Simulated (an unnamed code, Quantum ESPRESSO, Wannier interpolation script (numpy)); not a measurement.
# 1 ML Cr on Ir(111), fcc site, 1 substrate layers: intrinsic Hall effects, part 2 of 2

How large a transverse current does the Berry curvature of 1 ML Cr on Ir(111), fcc site, 1 substrate layers drive, and how does it follow the filling?

unnamed code; PBE, plane waves, spinors with spin–orbit coupling; Wannier interpolation.

So far. Step 2 (Self-consistent run): The run ends ferromagnetic, in the typed pattern.

## (4) Berry-phase sums

Level of this step: Wannier interpolation of PBE plane-wave DFT on spinors with spin-orbit coupling, norm-conserving fully relativistic potentials; rigid bands, intrinsic parts; majority spin along the axis (Wannier interpolation script (numpy)).

Now the model is summed over the zone. Several meshes show the convergence; the finer ones use the symmetry of the state to skip equivalent points.

A script picks the subspace from the projections, lowers the spread by a short descent, and takes spin and orbital operators from the orthonormalised projections. Pairs of states closer than 0.02 eV are damped in the spin and orbital sums (the key broadening serves the optics alone). Meshes are rounded to multiples of the Wannier mesh, and the results are averaged over the point group, which imposes its zeros and equalities. The tops of the windows are set anew from the energies on the Wannier mesh. The cell holds 16.1 Å along the normal, vacuum included. Logs give S/cm of that cell; tables and results give the sheet's conductance, and components with a current or field along the normal have no meaning. The axis is that of the majority spin, which the programs print as a positive magnetization.

berry.in

```
seed = w
model = projections
fermi_energy = 2.46510
temperature = 300
threads = 2
electrons = 15
moments = -0.000 -0.000 -0.161  0.000 0.000 2.316
meshes = 54 54 1  114 114 1  168 168 1
reduce_mesh = true
outer_window = -6.14 40.41
frozen_window = -6.14 5.47
subspace_iterations = 15
spread_steps = 150
start = atomic
broadening = 0.05
plane = -0.5 -0.5 -0.0  1 0 0  0 1 0
plane_points = 61
node_window = 0.2
node_mesh = 14
tight_binding_limit = true
bands_file = bands.tsv
path = 0 0 0  0.50000006 -7.55e-08 0  0.33333337 0.33333322 0  0 0 0
check_window = 1.5
```

The run is started by

```console
$ python berry.py berry.in
```

Numbers of over 12 decimals in the logs are rounded to 6 here.

Log:

```text
Wannier interpolation of Berry-phase quantities

 bands 162, functions 36, k-points 36 (6 6 1), neighbours 8
 states in the outer window: 119 to 145; frozen: 20 to 26
 subspace: Omega_I = 30.6253 A^2 after 15 iterations; least singular value of the projections 5.09e-02; spread descent 150 steps; share on the trial orbitals 0.9603
 total spread 39.2637 A^2
   n      centre (A)                     spread (A^2)
   1    0.0500   -0.0128    7.2465     0.9305
   2    0.0099    0.0203    7.1156     0.8650
   3    0.0975   -0.0314    5.8151     1.3767
   4    0.1484    0.2758    6.0000     1.3107
   5   -0.2954    0.0342    6.6180     1.2712
   6   -0.3836    0.0362    6.5909     1.2267
[...]
sums are averaged over 6 operations of the point group (3 with time reversal)
 Fermi level of the model for 15 electrons at 300 K: 2.4532 eV (-12 meV from the typed one)

 bands on the path within 1.5 eV of the Fermi level: miss against the run's own, r.m.s. 8.6 meV, largest 53 meV (804 levels)
 model ready after 15 s

 anomalous Hall conductivity at the Fermi level (S/cm)
   mesh            T = 0: yz          zx          xy    |  T: yz          zx          xy       seconds   points summed
   54   54    1          0.0         0.0      -226.6  |         0.0         0.0      -191.2       3.4      2916
  114  114    1          0.0         0.0      -223.9  |         0.0         0.0      -202.9       3.0      2520
  168  168    1          0.0         0.0      -215.1  |         0.0         0.0      -202.4       6.1      5220
 mesh 54 54 1: spin Hall z:xy x:yz y:zx      82.7      32.0     116.0; orbital    1801.9     -32.4     583.7; Nernst   0.000   0.000   0.445
 mesh 114 114 1: spin Hall z:xy x:yz y:zx      86.0      32.6     118.5; orbital    1802.3     -32.6     581.1; Nernst   0.000   0.000   0.464
 mesh 168 168 1: spin Hall z:xy x:yz y:zx      85.6      32.3     118.0; orbital    1801.8     -32.6     580.7; Nernst   0.000   0.000   0.461
 without the off-diagonal position elements, mesh 114 114 1, at T:         0.0         0.0      -199.2
 largest part removed by the averaging on the shifted mesh 54 54 1 (noise of model and mesh): ahc 0, shc 11, ohc 15

 at the Fermi level, T = 300 K: states below 15.000, density of states 2.869 /eV a cell
 anomalous Nernst conductivity yz zx xy (A/(m K)):     0.000     0.000     0.461
 plasma energies xx yy zz (eV):    3.667    3.667    0.000
 spin moment of the model (muB):    0.000    0.000    2.545
 orbital moment about the atoms (muB):   0.0000   0.0000  -0.0484
 spin Hall conductivity ((hbar/e) S/cm); rows current, columns field
   x       -50.4        0.0        0.0
             0.0       50.4       32.3
             0.0     -118.0        0.0
   y         0.0       50.4      -32.3
            50.4        0.0        0.0
           118.0        0.0        0.0
   z         0.0       85.6        0.0
           -85.6        0.0        0.0
             0.0        0.0        0.0
 orbital (atom-centred) Hall conductivity ((hbar/e) S/cm); rows current, columns field
   x      -198.2        0.0        0.0
             0.0      198.2      -32.6
             0.0     -580.7        0.0
   y         0.0      198.2       32.6
           198.2        0.0        0.0
           580.7        0.0        0.0
   z         0.0     1801.8        0.0
         -1801.8        0.0        0.0
             0.0        0.0        0.0
 Berry curvature dipole D_ab:   0.0000   0.0080   0.0000  -0.0080   0.0000   0.0000   0.0000   0.0000   0.0000

[...]
curvature map on 61 x 61 points: largest |Omega| x y z (A^2)        7.4        7.6      200.4

 touching points of neighbouring bands within 0.2 eV: 0 found (1 s; the search isn't exhaustive)
    k (fractional)              lower band  E-EF (eV)  Chern number

 done after 33 s
```

Run time: 33 s. Hardware: 2 threads of Arm Neoverse V2, shared host; peak memory 0.6 GiB; 48 s of CPU time.

The model follows the run's bands within 1.5 eV of the Fermi energy to 8.6 meV r.m.s. and 53 meV at worst, inside the 50 and 400 meV that were set as limits.

Wannier model against the run's bands. The electronic bands at the labelled points (eV, zero at the Fermi level of the self-consistent run; # counts the bands kept):

| point | #12 | #13 | #14 | #15 | #16 | #17 | #18 | #19 |
| --- | --- | --- | --- | --- | --- | --- | --- | --- |
| Γ | -1.51 | -1.49 | -0.68 | -0.45 | -0.39 | -0.22 | 0.09 | 0.24 |
| 0.47 of the way | -1.27 | -1.13 | -1.06 | -0.90 | -0.66 | -0.30 | 0.35 | 0.47 |
| M | -0.56 | 0.23 | 0.43 | 0.81 | 0.86 | 1.49 | 1.64 | 1.80 |
| 0.53 of the way | -1.33 | -0.29 | -0.10 | 0.30 | 0.49 | 0.55 | 1.74 | 2.02 |
| K | -1.68 | -0.35 | 0.09 | 0.11 | 0.40 | 0.52 | 1.43 | 1.60 |
| 0.53 of the way | -1.25 | -0.94 | -0.69 | -0.54 | -0.33 | 0.16 | 0.20 | 0.30 |
| Γ | -1.51 | -1.49 | -0.68 | -0.45 | -0.39 | -0.22 | 0.09 | 0.24 |

The same for DFT:

| point | #12 | #13 | #14 | #15 | #16 | #17 | #18 | #19 |
| --- | --- | --- | --- | --- | --- | --- | --- | --- |
| Γ | -1.51 | -1.49 | -0.68 | -0.45 | -0.39 | -0.22 | 0.09 | 0.24 |
| M | -0.56 | 0.23 | 0.43 | 0.81 | 0.86 | 1.49 | 1.64 | 1.80 |
| K | -1.68 | -0.35 | 0.09 | 0.11 | 0.40 | 0.52 | 1.43 | 1.60 |
| Γ | -1.51 | -1.49 | -0.68 | -0.45 | -0.39 | -0.22 | 0.09 | 0.24 |

On the meshes from coarse to fine the Hall conductance at 300 K reads -0.796, -0.844 and -0.842 e²/h. The last step changes it by under 1 %, so at the Fermi energy the sum has settled for this model.

On the meshes from coarse to fine the spin Hall component z:xy at 300 K reads 0.344, 0.358 and 0.356 (hbar/e) e²/h. The last step changes it by under 1 %, so at the Fermi energy the sum has settled for this model.

T = 300 K, mesh [168, 168, 1]. Table of anomalous Hall conductivity, xy by shift of the Fermi energy, zero at the neutral filling:

| shift of the Fermi energy (eV) | anomalous Hall conductivity, xy (e²/h) |
| --- | --- |
| -1.50 | 0.159 |
| -1.40 | -0.375 |
| -1.35 | 0.769 |
| -1.25 | 1.18 |
| -1.20 | 0.47 |
| -1.10 | -1.35 |
| -1.00 | -0.36 |
| -0.95 | -0.034 |
| -0.85 | 0.069 |
| -0.75 | -0.203 |
| -0.70 | 0.042 |
| -0.60 | 0.702 |
| -0.55 | 0.759 |
| -0.45 | 0.848 |
| -0.35 | 0.972 |
| -0.30 | 0.345 |
| -0.20 | -1.25 |
| -0.10 | -0.591 |
| -0.05 | -0.682 |
| 0.00 | -0.842 |
| 0.05 | -0.947 |
| 0.10 | -0.976 |
| 0.20 | -0.885 |
| 0.30 | -1.50 |
| 0.35 | -2.06 |
| 0.45 | -0.585 |
| 0.55 | 0.765 |
| 0.60 | 0.085 |
| 0.70 | -2.60 |
| 0.75 | -3.63 |
| 0.85 | -3 |
| 0.95 | -1.86 |
| 1.00 | -1.51 |
| 1.10 | -1.00 |
| 1.20 | -0.7 |
| 1.25 | -0.659 |
| 1.35 | -0.788 |
| 1.40 | -0.853 |
| 1.50 | -0.414 |

T = 300 K, mesh [168, 168, 1]. Anomalous Nernst conductivity, xy against shift of the Fermi energy, zero at the neutral filling:

| shift of the Fermi energy (eV) | anomalous Nernst conductivity, xy (nA/K) |
| --- | --- |
| -1.50 | 1.29 |
| -1.40 | -3.89 |
| -1.35 | -4.96 |
| -1.25 | 2.45 |
| -1.20 | 4.79 |
| -1.10 | 2.42 |
| -1.00 | -3.15 |
| -0.95 | -1.04 |
| -0.85 | 0.216 |
| -0.75 | -0.066 |
| -0.70 | -2.17 |
| -0.60 | -0.869 |
| -0.55 | 0.124 |
| -0.45 | -2.09 |
| -0.35 | 2.29 |
| -0.30 | 5.06 |
| -0.20 | 0.45 |
| -0.10 | -0.432 |
| -0.05 | 0.732 |
| 0.00 | 0.743 |
| 0.05 | 0.359 |
| 0.10 | 0.15 |
| 0.20 | -0.466 |
| 0.30 | 3.35 |
| 0.35 | 1.07 |
| 0.45 | -6.28 |
| 0.55 | 0.961 |
| 0.60 | 5.43 |
| 0.70 | 7.48 |
| 0.75 | 2.71 |
| 0.85 | -3.75 |
| 0.95 | -2.28 |
| 1.00 | -1.79 |
| 1.10 | -1.20 |
| 1.20 | -0.409 |
| 1.25 | -0.156 |
| 1.35 | 0.637 |
| 1.40 | -0.329 |
| 1.50 | -0.92 |

Bands and moments of 0 K. Table of anomalous Nernst conductivity, xy by T:

| T (K) | anomalous Nernst conductivity, xy (nA/K) |
| --- | --- |
| 50 | 0.272 |
| 100 | 0.329 |
| 150 | 0.458 |
| 200 | 0.582 |
| 300 | 0.743 |
| 400 | 0.764 |
| 500 | 0.725 |

T = 300 K, mesh [168, 168, 1]. Spin Hall conductivity, z:xy against shift of the Fermi energy, zero at the neutral filling:

| shift of the Fermi energy (eV) | spin Hall conductivity, z:xy ((hbar/e) e²/h) |
| --- | --- |
| -1.50 | -0.462 |
| -1.40 | -0.024 |
| -1.35 | 0.037 |
| -1.25 | 0.283 |
| -1.20 | 0.341 |
| -1.10 | 0.248 |
| -1.00 | -0.066 |
| -0.95 | -0.021 |
| -0.85 | 0.248 |
| -0.75 | 0.649 |
| -0.70 | 0.89 |
| -0.60 | 0.865 |
| -0.55 | 0.82 |
| -0.45 | 0.674 |
| -0.35 | 0.595 |
| -0.30 | 0.94 |
| -0.20 | 0.694 |
| -0.10 | 0.321 |
| -0.05 | 0.338 |
| 0.00 | 0.356 |
| 0.05 | 0.353 |
| 0.10 | 0.352 |
| 0.20 | 0.139 |
| 0.30 | 0.046 |
| 0.35 | 0.037 |
| 0.45 | 0.011 |
| 0.55 | 0.033 |
| 0.60 | 0.424 |
| 0.70 | 1.53 |
| 0.75 | 1.85 |
| 0.85 | 1.28 |
| 0.95 | 0.697 |
| 1.00 | 0.545 |
| 1.10 | 0.351 |
| 1.20 | 0.205 |
| 1.25 | 0.145 |
| 1.35 | -0.002 |
| 1.40 | -0.12 |
| 1.50 | -0.515 |

Sign(Ω) log10(1 + |Ω|/Å²), Ω along z of the filled states over k along [1.0, 0.0, 0.0] and k along [0.0, 1.0, 0.0].

Ten even steps from '0' (-1.11) to '9' (1.08), each cell a mean:
```
338473100166563332488898794233
248555210025556532367720477522
335433321113334533467775677764
965667742112477666798777776789
877635764222367635678833677058
998743554333344542589994477459
899963565556655564369999887788
978862466655555667535888796668
566742577655555566764356674334
235633566666665666666533653222
346556655666666666666555564633
337547754455555655555546863653
778544654346555665556534553457
455364322225655566555632223365
743393211122345666665432211125
143343100012344566665544211001
058557400112465567776555532100
158333672123478654444446873321
755433354577535532345433553466
533354463334565556789876654665
764348875435865645679997654756
367482001464753333698998783233
```
Columns: k along [1.0, 0.0, 0.0] from -0.5 to 0.5; rows upwards: k along [0.0, 1.0, 0.0] from -0.5 to 0.5.

## (5) The same on the program's own minimised functions

The Hall conductivity doesn't hang on the choice of functions if both span the same states, so a second set is a check.

berry.in

```
seed = w
model = tb_file
fermi_energy = 2.46510
temperature = 300
threads = 2
electrons = 15
moments = -0.000 -0.000 -0.161  0.000 0.000 2.316
meshes = 54 54 1  114 114 1
all_quantities = false
reduce_mesh = true
bands_file = bands.tsv
path = 0 0 0  0.50000006 -7.55e-08 0  0.33333337 0.33333322 0  0 0 0
check_window = 1.5
```

The run is started by

```console
$ python berry.py berry.in
```

Log:

```text
Wannier interpolation of Berry-phase quantities

 model read from w_tb: 36 functions, 65 lattice vectors, mesh 6 6 1
 total spread 33.4684 A^2
   n      centre (A)                     spread (A^2)
   1    0.4852    0.2791    7.6046     1.2040
   2    0.4802    0.2767    7.5813     1.1709
   3    0.3982    0.2235    6.4207     1.2445
   4    0.4085    0.2304    6.4240     1.2181
   5   -0.4844    0.2807    7.6047     1.2040
   6   -0.4798    0.2775    7.5812     1.1711
[...]
sums are averaged over 6 operations of the point group (3 with time reversal)
 Fermi level of the model for 15 electrons at 300 K: 2.4536 eV (-12 meV from the typed one)

 bands on the path within 1.5 eV of the Fermi level: miss against the run's own, r.m.s. 5.6 meV, largest 64 meV (804 levels)
 model ready after 1 s

 anomalous Hall conductivity at the Fermi level (S/cm)
   mesh            T = 0: yz          zx          xy    |  T: yz          zx          xy       seconds   points summed
   54   54    1          0.0         0.0      -216.9  |         0.0         0.0      -196.2       1.4      2916
  114  114    1          0.0         0.0      -215.7  |         0.0         0.0      -197.0       1.2      2520
 largest part removed by the averaging on the shifted mesh 54 54 1 (noise of model and mesh): ahc 0

 at the Fermi level, T = 300 K: states below 15.004, density of states 2.846 /eV a cell
 anomalous Nernst conductivity yz zx xy (A/(m K)):     0.000     0.000     0.393

[...]
done after 4 s
```

Wall time 3.8 s (2 threads); peak memory 0.15 GiB.

Numbers from this step:

```
miss along the path near the Fermi energy, r.m.s. : 0.005558 eV
total spread                                      : 33.47 Å²
```

On the same mesh the Hall value goes from -0.844 to -0.820 e²/h, a change of 2.9 %, so on this mesh it hardly hangs on this choice. The Nernst value goes from 0.75 to 0.63 nA/K.

## (6) A variant

This run tests a mistake that is easy to make.

Changes to berry.in since step 5:

```diff
@@ -1,3 +1,3 @@
 seed = w
-model = tb_file
+model = projections
 fermi_energy = 2.46510
@@ -8,4 +8,9 @@
 meshes = 54 54 1  114 114 1
-all_quantities = false
 reduce_mesh = true
+outer_window = -6.14 40.41
+subspace_iterations = 15
+spread_steps = 150
+start = atomic
+broadening = 0.05
+frozen_window = -6.14 15.86
 bands_file = bands.tsv
```

The run is started by

```console
$ python berry.py berry.in
```

Log:

```text
Wannier interpolation of Berry-phase quantities

 bands 162, functions 36, k-points 36 (6 6 1), neighbours 8
 states in the outer window: 119 to 145; frozen: 38 to 43
 Error: more frozen states than functions at some k-point
```

Elapsed: 2.3 s, on 2 threads; peak memory 0.6 GiB.

The run ended with an error.

The program's message: “Error: more frozen states than functions at some k-point”

The change that led to it: frozen_window = "-6.14 15.86".

Every frozen state needs a function of its own, and at some k-point this window holds more states than there are functions. The top of the frozen window has to come down.

## (7) A changed input

This run tests a mistake that is easy to make.

input.yaml

```yaml
crystal:
  lattice:
    - [2.709068, 0.0, 0.0]
    - [-1.354534, 2.346121, 0.0]
    - [0.0, 0.0, 16.120005]
  atoms:
    - { symbol: Ir, position: [0.0, 0.0, 0.434243] }
    - { symbol: Cr, position: [0.666667, 0.333333, 0.565757], spin: 2.5, spin_axis: [0.0, 0.0, 1.0] }
kpoints:
  mp_grid: { grid: [9, 9, 1] }
scf:
  occupations: { method: fermi_dirac, width: 0.05 }
  n_extra_bands: 23
  max_iter: 120
hamiltonian:
  xc: pbe
  pseudopotentials: { kind: nc_fr }
magnetization:
  noncollinear: true
  spin_orbit: true
basis:
  ecutwfc: 1020.0
checkpoint:
  read: ck
output:
  wannier:
    kmesh: [2, 2, 1]
    projections:
      - { species: Ir, l: s, shell: 6 }
      - { species: Ir, l: p, shell: 6 }
      - { species: Ir, l: d, shell: 5 }
      - { species: Cr, l: s, shell: 4 }
      - { species: Cr, l: p, shell: 4 }
      - { species: Cr, l: d, shell: 3 }
    seedname: w
    disentanglement:
      window: [-6.14, 40.47]
      frozen_window: [-6.14, 5.47]
      conv_tol: 1.0e-07
      mix: 1.0
    minimise: true
    conv_tol: 1.0e-05
    max_iter: 1500
    write_tb: true
    ahc: { kmesh: [18, 18, 1], sigma_tolerance_s_per_cm: 50.0 }
```

The run is started by

```console
$ dft run input.yaml --threads 2 --pin off --max-ram 6144MiB --backend cpu --events-out ev --progress --plain --runs-dir out
```

Log:

```text
[...]
Ir: the file doesn't list 6p, so it is added from the neutral free atom
Cr: the file doesn't list 4p, so it is added from the neutral free atom
[...]
Crystal: 2 atoms, lattice volume = 102.456 Å³
Basis set: ecut = 1020 eV, 7493 PW (Γ)
Bands: 54, of which v1, the nominal top of the filled ones, is band 31 counted from 1 (30 counted from 0)
Symmetry: 3 space group operations + 3 with time reversal
[...]
k-points: 19 of 81 (time reversal used)
Projection manifold: j_resolved (fully-relativistic pseudo-atomic orbitals)
[...]
iter 1 solved again at ethr=2.73e-6 eV; its pass at ethr=3.10e-3 eV (dr2=8.47e-4 eV) is discarded
SCF iter   1: F=—  HF=-5558.704760 eV  |F-HF|=—  |Δ(HF+E_count)|=         —  Δρ=3.74e-6  dr2=1.97e-8  dr2_m=3.39e-9  ethr=2.73e-6  |M|=2.59e0 ∫|m|=3.07e0 μB  |m|>n=0.0e0 m-floor=0.0e0 τ_xc=4.1e-2 mc-row=0.0e0 uncertified=1734  β_m=0.30  ⟨swp⟩=6.6  Hψ=11562  notcnv=0
eigensolver tolerance schedule: the retry pair's looser diagonalisation over-reported the residual by 43093.79 of it (diagonalisation noise at an unbounded share of the residual, at the tolerance the schedule requests for it); recorded, not acted on — ethr = c·dr2/N_el stays at c = 1.0e-1
[...]
SCF iter   2: F=—  HF=-5558.704324 eV  |F-HF|=—  |Δ(HF+E_count)|=   4.36e-4  Δρ=1.86e-5  dr2=1.58e-6  dr2_m=1.51e-8  ethr=6.34e-11  |M|=2.59e0 ∫|m|=3.07e0 μB  |m|>n=0.0e0 m-floor=0.0e0 τ_xc=4.1e-2 mc-row=0.0e0 uncertified=1739  β_m=0.30  ⟨swp⟩=14.8  Hψ=6551  notcnv=0
SCF iter   3: F=-5558.704324 eV  HF=-5558.704324 eV  |F-HF|=8.01e-8  |Δ(HF+E_count)|=   3.96e-8  Δρ=3.80e-6  dr2=8.25e-8  dr2_m=1.70e-9  ethr=6.34e-11  |M|=2.59e0 ∫|m|=3.07e0 μB  |m|>n=0.0e0 m-floor=0.0e0 τ_xc=4.1e-2 mc-row=0.0e0 uncertified=1746  ⟨swp⟩=1.7  Hψ=2470  notcnv=0
SCF 1 converged in 3 iterations: F = -5558.704324 eV  dr2 = 8.25e-8
[...]
SCF converged after 3 iterations
Magnetization: |M| = 2.5920 μB,  M = (+0.0000, +0.0000, +2.5920) μB
Absolute magnetization: 3.0658 μB (∫|m|)
  site 0: m = (-0.0000, -0.0000, -0.2086) μB, |m| = 0.2086 μB  (R = 1.09 Å)
  site 1: m = (+0.0000, +0.0000, +2.4259) μB, |m| = 2.4259 μB  (R = 1.09 Å)
Free energy (F): -5558.704324 eV
[...]
Internal energy: -5558.679290 eV  (E = F + TS)
E sigma→0 (E₀):  -5558.691807 eV
Entropy (-TS):   -0.025034 eV (-12.517 meV/atom)
Fermi energy:    2.465096 eV
[...]
--- Band table (eV; the first three rows and the last of 19) ---
  k-point 0: bands = [... 27 lower, 0.9511, 0.9791, 1.7832, 2.0132, 2.0731, 2.2410, 2.5588, 2.7064, ... 19 higher]
  k-point 1: bands = [... 27 lower, 0.9493, 1.0928, 1.2831, 1.6315, 1.9226, 2.0325, 2.2970, 2.9552, ... 19 higher]
  k-point 2: bands = [... 27 lower, 1.0899, 1.2832, 1.3883, 1.5299, 1.7860, 2.1213, 2.8443, 2.8760, ... 19 higher]
  k-point 18: bands = [... 27 lower, 0.7699, 2.0460, 2.5049, 2.6179, 2.8962, 2.9809, 3.9109, 4.0405, ... 19 higher]
[...]
WARN: <dir> by an estimate from the overlaps, the levels of the selected subspace lie 0.234 eV from the frozen bands on average, midway between mesh points. Up to 0.02 eV counts as a good interpolation. More projections, another frozen window or a finer output.wannier.kmesh can bring them closer
[...]
```

Wall time 2.8 min (2 threads); peak memory 2 GiB; 5.4 min of CPU time.

The run finished. A setting was moved off its sound value on purpose, so it serves as a test and not as the result.

The fault put into the input: a mesh of two points an axis.

Two points an axis resolve hoppings to the nearest cells alone, so the interpolation fails between the points. The mesh has to be finer.

## (8) By hand

The log gives -202.4 S/cm for a cell 16.12 Å high. A sheet's conductance is that value times the height: -202.4 S/cm × 16.12×10⁻⁸ cm = -3.263×10⁻⁵ S. One quantum is e²/h = 3.874×10⁻⁵ S, so the sheet carries -0.842 e²/h, whatever the vacuum.

## (9) Summary of results

- state: ferromagnetic
- anomalous Hall conductivity at 300 K, σ_xy: -0.842 e²/h
- anomalous Nernst conductivity at 300 K, α_xy: 0.743 nA/K
- spin Hall conductivity z:xy (spin:current,field) at 300 K: 0.356 (hbar/e) e²/h
- Wannier functions: 36, miss along the path 8.6 meV r.m.s. near the Fermi energy

What this shows: At 300 K the intrinsic Hall conductivity of the sheet is -0.842 e²/h. The spin Hall conductivity z:xy is 0.356 (hbar/e) e²/h. Within ±1.0 eV this spin Hall component is largest in size, about 1.8, with the Fermi energy shifted by 0.75 eV; away from zero shift the mesh wasn't checked. Two sets of Wannier functions give Hall values 2.9 % apart on the same mesh. A shift of the Fermi energy by ±0.1 eV moves the largest component between -0.976 and -0.591 e²/h. Leaving out the off-diagonal position elements (the tight-binding limit) moves the Hall vector by 1.8 %. The curvature is concentrated in small spots (up to 200 Å² on the map), which is why the sums need dense meshes. In the results only the spin Hall component with the spin along the moments is given; where spin–orbit splittings are small, it also hangs on the damping of close pairs (0.02 eV here). Only the intrinsic part is computed; wherever there are carriers, scattering adds side-jump and skew parts of either sign. The typed magnetic state was kept; it was not shown to be the lowest, and a real sample may order otherwise. The atoms were not relaxed.

[Logs and program files are shortened in this print: banners, set-up blocks, solver, clock and traceback lines can be left out without a mark of their own.]

[Logs are printed without paths, hosts, clocks, repeated set-up lines and the standing remarks that a program may print on its own settings, such as how far it seeks lower states.]

[Hosts, paths, dates, database ids (printed as entryN), source tags and the programs' standing remarks are cut or masked in the printed files.]

[Where a cell is said to come from a database of computed structures, the database is the Materials Project.]

[Lattice constants of own cells that a recipe calls measured were typed without a cited source.]

[This study's Quantum ESPRESSO runs used version 7.5.]
